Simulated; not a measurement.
# LaSb (model cell, started as zinc blende): phonon inputs changed

Aim: a phonon run on LaSb (model cell, started as zinc blende) at the usual settings, then tests of other inputs against it.

Program: an electronic-structure code. Level of theory: DFT PBEsol, scalar-relativistic, plane waves, PAW. Results are calculated unless marked as measured.

This is a report of a sequence of runs, with most program output left out.

The structure was built from a prototype and need not be the compound's stable phase.

## 1. Set-up

The structure is cubic, space group F-43m (No. 216). The conventional cell has a = 7.180 Å, b = 7.180 Å, c = 7.180 Å, α = 90.00°, β = 90.00°, γ = 90.00°. Nearest to La lie 4 Sb at 3.11 Å. Nearest to Sb lie 4 La at 3.11 Å. Farther neighbours are not listed.

Structure file:

```cif
data_structure
_symmetry_space_group_name_H-M 'F-43m'
_symmetry_Int_Tables_number 216
_cell_length_a 7.1797
_cell_length_b 7.1797
_cell_length_c 7.1797
_cell_angle_alpha 90.000
_cell_angle_beta 90.000
_cell_angle_gamma 90.000
_cell_volume 370.10
loop_
_atom_site_label
_atom_site_type_symbol
_atom_site_symmetry_multiplicity
_atom_site_Wyckoff_symbol
_atom_site_fract_x
_atom_site_fract_y
_atom_site_fract_z
_atom_site_occupancy
La1 La 4 a 0.00000 0.00000 0.00000 1
Sb1 Sb 4 d 0.25000 0.25000 0.75000 1
```

## 2. Zone-centre response

The cell comes from relaxations at this level that are not shown. The zone centre comes first: it holds the modes that light can see, as far as symmetry allows. The response to a homogeneous field gives the Born charges and the dielectric tensor, and its change with displacement the Raman tensors.

Contents of input.yaml:

```yaml
crystal:
  lattice:
    - [0.0, 3.5898357277, 3.5898357277]
    - [3.5898357277, 0.0, 3.5898357277]
    - [3.5898357277, 3.5898357277, 0.0]
  atoms:
    - { symbol: La, position: [0.0, 0.0, 0.0] }
    - { symbol: Sb, position: [0.25, 0.25, 0.25] }
kpoints:
  mp_grid: { grid: [8, 8, 8] }
hamiltonian:
  xc: pbesol
scf:
  occupations: { method: fixed }
output:
  eigenvalues: true
phonons:
  method: dfpt
  dielectric: true
  rigid_motions: translations
  raman: true
```

The run is started by

```sh
dft run input.yaml --threads 4 --pin off --max-ram 7168MiB --backend cpu --events-out ev --progress --plain --runs-dir out
```

The job ended after 2.2 min (4 threads of Arm Neoverse V1, shared host; peak memory 1.2 GiB).

Numbers from this step:

```yaml
gap_on_the_k_mesh: 1.208 eV
volume_per_atom: 46.26 Å³
sum_rule_residual_before_enforcement: 2.29e-4 eV/Å²
miss_of_the_charge_sum_rule: 2.41e-4 e
estimated_error_of_the_dielectric_tensor: 0.02488
estimated_error_of_the_born_charges: 0.01575 e
point_group: -43m
highest_optical_mode_at_the_zone_centre_no_lo_to_term: 138.8 cm⁻¹
lowest_optical_zone_centre_mode: 138.8 cm⁻¹
mean_high_frequency_dielectric_constant: 8.680
largest_born_charge_third_of_the_trace: 3.041 e
mean_static_dielectric_constant: 12.62
top_of_the_zone_centre_spectrum_with_the_field: 167.3 cm⁻¹
```

Without the LO-TO term. Patterns of degenerate modes are one choice out of their space. The modes at Γ (shares of kinetic energy by element, %):

```tsv
mode	frequency (cm⁻¹)	symmetry	La %	Sb %
1	0.0	acoustic	53	47
2	0.0	acoustic	53	47
3	0.0	acoustic	53	47
4	138.8	T2	47	53
5	138.8	T2	47	53
6	138.8	T2	47	53
```

Displacements in mode 5 (138.8 cm⁻¹), the largest set to 1:
```
La1  0.00 -0.88  0.00
Sb2  0.00  1.00  0.00
```

Before it was imposed, the acoustic sum rule was missed by 2.3e-4 eV/Å² and the charge sum rule by 2.4e-4 e. Small misses are needed for a sound result but don't prove that mesh and cutoff are converged. The lowest optical mode is real, 139 cm⁻¹.

## 3. The dispersion

Stability and thermal properties need the whole zone. Linear response on a 4×4×4 q mesh gives force constants as far as a supercell of that size would, and the tensors from the zone-centre run are typed in so that the long-range dipole term is interpolated apart.

input.yaml, the sections that differ from step 2:

```yaml
phonons:
  method: dfpt
  qmesh: [4, 4, 4]
  temperatures: { t_max: 1000, t_step: 50 }
  qpath:
    path:
      - [[0.0, 0.0, 0.0], [-0.5, -0.5, 0.0], [-0.375, -0.375, 0.25]]
      - [[-0.375, 0.0, 0.375], [0.0, 0.0, 0.0], [0.0, 0.0, 0.5], [-0.5, -0.25, 0.25], [-0.5, -0.5, 0.0]]
    npoints: 10
  non_analytic_term:
    high_frequency_dielectric_tensor: [[8.6804, 0.0, 0.0], [0.0, 8.6804, 0.0], [0.0, 0.0, 8.6804]]
    born_effective_charges:
      - { species: La, tensor: [[3.0413, 0.0, 0.0], [0.0, 3.0413, 0.0], [0.0, 0.0, 3.0413]] }
      - { species: Sb, tensor: [[-3.0413, 0.0, 0.0], [0.0, -3.0413, 0.0], [0.0, 0.0, -3.0413]] }
    source: "zone-centre run at this cell"
# crystal, kpoints, hamiltonian, scf, output: as in step 2
```

Run time: 3.6 min. Hardware: 4 threads; peak memory 2.2 GiB.

This step gave:

```
sum-rule residual before enforcement                    : 6.54e-5 eV/Å²
lowest frequency on the path                            : -7.917 cm⁻¹
highest frequency on the path or at a solved wavevector : 167.3 cm⁻¹
lowest mode on the q mesh (acoustic modes at Γ apart)   : 6.48 cm⁻¹
```

Frequencies (cm⁻¹) solved at each irreducible wavevector; negative means imaginary. Frequencies by wavevector, by row:

```tsv
q in reciprocal lattice units	star	mode 1	mode 2	mode 3	mode 4	mode 5	mode 6
0 0 0	1	0	0	0	138.8	138.8	138.8
0 0 0.25	8	6.5	6.5	56.8	138.9	138.9	157.9
0 0 -0.5	4	10.5	10.5	93.7	139.1	139.1	139.2
0 0.25 0.25	6	17.1	17.1	62.8	136.7	136.7	155.9
0 0.25 -0.5	24	21.7	38.5	94.9	133.9	136.6	138
0 0.25 -0.25	12	14.4	39.1	82	136.5	138.7	142.9
0 -0.5 -0.5	3	28.7	28.7	119	119.6	134.1	134.1
0.25 -0.5 -0.25	6	38	41.8	113	117	135.7	136.1
```

Symmetry leaves 8 wavevectors to solve. The lowest mode among them, the acoustic zeros apart, lies at q = (0, 0, 0.25) and is real, 6.5 cm⁻¹. Between them the interpolated path dips to 8i cm⁻¹.

## 4. Test: a larger cell

The change under test: a larger cell. A larger cell should soften most modes. Against the base run the input also has a 2×2×2 q mesh, its own field response in place of the typed tensors and a cap on SCF iterations.

Contents of input.yaml:

```yaml
crystal:
  lattice:
    - [0.0, 3.8052258714, 3.8052258714]
    - [3.8052258714, 0.0, 3.8052258714]
    - [3.8052258714, 3.8052258714, 0.0]
  atoms:
    - { symbol: La, position: [0.0, 0.0, 0.0] }
    - { symbol: Sb, position: [0.25, 0.25, 0.25] }
kpoints:
  mp_grid: { grid: [8, 8, 8] }
hamiltonian:
  xc: pbesol
scf:
  occupations: { method: fixed }
  max_iter: 50
output:
  eigenvalues: true
phonons:
  method: dfpt
  dielectric: true
  rigid_motions: translations
  qmesh: [2, 2, 2]
  temperatures: { t_max: 1000, t_step: 50 }
  qpath:
    path:
      - [[0.0, 0.0, 0.0], [-0.5, -0.5, 0.0], [-0.375, -0.375, 0.25]]
      - [[-0.375, 0.0, 0.375], [0.0, 0.0, 0.0], [0.0, 0.0, 0.5], [-0.5, -0.25, 0.25], [-0.5, -0.5, 0.0]]
    npoints: 10
```

Wall time 76 s (4 threads); peak memory 1.2 GiB; 4.8 min of CPU time.

The run finished. A setting was moved off its sound value on purpose, so it serves as a test and not as the result.

The fault put into the input: a cell 6 % too long on each side.

## 5. Test: no field response

The change under test: no field response. Against the base run the input also has a 2×2×2 q mesh.

The program solved the field response by itself, so the dipole term is present after all.

Changes to input.yaml since step 4:

```diff
@@ -2,5 +2,5 @@
   lattice:
-    - [0.0, 3.8052258714, 3.8052258714]
-    - [3.8052258714, 0.0, 3.8052258714]
-    - [3.8052258714, 3.8052258714, 0.0]
+    - [0.0, 3.5898357277, 3.5898357277]
+    - [3.5898357277, 0.0, 3.5898357277]
+    - [3.5898357277, 3.5898357277, 0.0]
   atoms:
@@ -14,3 +14,2 @@
   occupations: { method: fixed }
-  max_iter: 50
 output:
@@ -19,4 +18,2 @@
   method: dfpt
-  dielectric: true
-  rigid_motions: translations
   qmesh: [2, 2, 2]
```

Elapsed: 57 s, on 4 threads; peak memory 1 GiB; 3.7 min of CPU time.

Numbers from this step:

- miss of the charge sum rule: 3.86e-5 e
- lowest frequency on the path: 0 cm⁻¹
- mean frequency: 92.3 cm⁻¹
- Debye temperature (second moment): 196 K
- logarithmic mean frequency: 71 cm⁻¹
- mean high-frequency dielectric constant: 8.664
- lowest mode on the q mesh (acoustic modes at Γ apart): 10.46 cm⁻¹
- zero-point energy per atom: 17.16 meV
- heat capacity at 300 K: 24.42 J/(mol atoms K)
- vibrational entropy at 300 K: 52.08 J/(mol atoms K)

Frequencies (cm⁻¹) solved at each irreducible wavevector; negative means imaginary. Frequencies by wavevector, by row:

```tsv
q in reciprocal lattice units	star	mode 1	mode 2	mode 3	mode 4	mode 5	mode 6
0 0 0	1	0	0	0	138.8	138.8	138.8
0 0 -0.5	4	10.5	10.5	93.7	139.1	139.1	139.2
0 -0.5 -0.5	3	28.7	28.7	119	119.6	134.1	134.1
```

Without the LO-TO term. Patterns of degenerate modes are one choice out of their space. Modes at Γ, with each element's share of the kinetic energy:

```tsv
mode	frequency (cm⁻¹)	symmetry	La %	Sb %
1	0.0	acoustic	53	47
2	0.0	acoustic	53	47
3	0.0	acoustic	53	47
4	138.8	T2	47	53
5	138.8	T2	47	53
6	138.8	T2	47	53
```

With no field response the modes at Γ move by less than 0.1 cm⁻¹.

## 6. Test: a typed displacement of 0.0005 Å

The change under test: a typed displacement of 0.0005 Å. A short step drowns in force noise and a long one picks up anharmonic terms. Against the base run the input also has finite displacements, to which this key belongs, in place of linear response, in a 2×2×2 supercell and no typed dielectric and Born tensors.

Changes to input.yaml since step 5:

```diff
@@ -17,4 +17,4 @@
 phonons:
-  method: dfpt
-  qmesh: [2, 2, 2]
+  method: fd
+  supercell: [2, 2, 2]
   temperatures: { t_max: 1000, t_step: 50 }
@@ -25 +25,2 @@
     npoints: 10
+  amplitude: 0.0005
```

The job ended after 2.3 min (4 threads; peak memory 2.8 GiB; 8.7 min of CPU time).

This step gave:

| Property | Result |
| --- | --- |
| atoms in the supercell | 16 |
| sum-rule residual before enforcement | 2.80e-5 eV/Å² |
| miss of the charge sum rule | 4.03e-5 e |

Without the LO-TO term. Patterns of degenerate modes are one choice out of their space. The modes at Γ (shares of kinetic energy by element, %):

```tsv
mode	frequency (cm⁻¹)	symmetry	La %	Sb %
1	0.0	acoustic	53	47
2	0.0	acoustic	53	47
3	0.0	acoustic	53	47
4	138.8	T2	47	53
5	138.8	T2	47	53
6	138.8	T2	47	53
```

With finite displacements and a typed displacement of 0.0005 Å in place of linear response, the modes at Γ move by less than 0.1 cm⁻¹.

## 7. Results

| Quantity | Value |
| --- | --- |
| highest optical mode at the zone centre (no LO-TO term), base | 139 cm⁻¹ |
| lowest optical zone-centre mode, base | 139 cm⁻¹ |
| highest optical mode at the zone centre (no LO-TO term), no field response | 139 cm⁻¹ |
| lowest optical zone-centre mode, no field response | 139 cm⁻¹ |
| highest optical mode at the zone centre (no LO-TO term), a typed displacement of 0.0005 Å | 139 cm⁻¹ |
| lowest optical zone-centre mode, a typed displacement of 0.0005 Å | 139 cm⁻¹ |

In words: Of the tests that ran, the largest move (37.6 cm⁻¹) comes with a larger cell. With a larger cell the modes at Γ move by up to 37.6 cm⁻¹, and the result is not to be trusted. With no field response the modes at Γ move by less than 0.1 cm⁻¹. With finite displacements and a typed displacement of 0.0005 Å in place of linear response, the modes at Γ move by less than 0.1 cm⁻¹. The program warns that the interpolation holds no quadrupole term, so branches close to Γ can be off in this crystal. Spin-orbit coupling is left out, which can matter for the heavy elements here. The starting cell was built on a prototype and not taken from a measurement, so the phase need not exist. These are harmonic frequencies at zero temperature: anharmonic shifts, linewidths and thermal expansion are left out.

[Logs are printed without paths, hosts, clocks, repeated set-up lines and the standing remarks that a program may print on its own settings, such as how far it seeks lower states.]

[Hosts, paths, dates, database ids (printed as entryN), source tags and the programs' standing remarks are cut or masked in the printed files.]
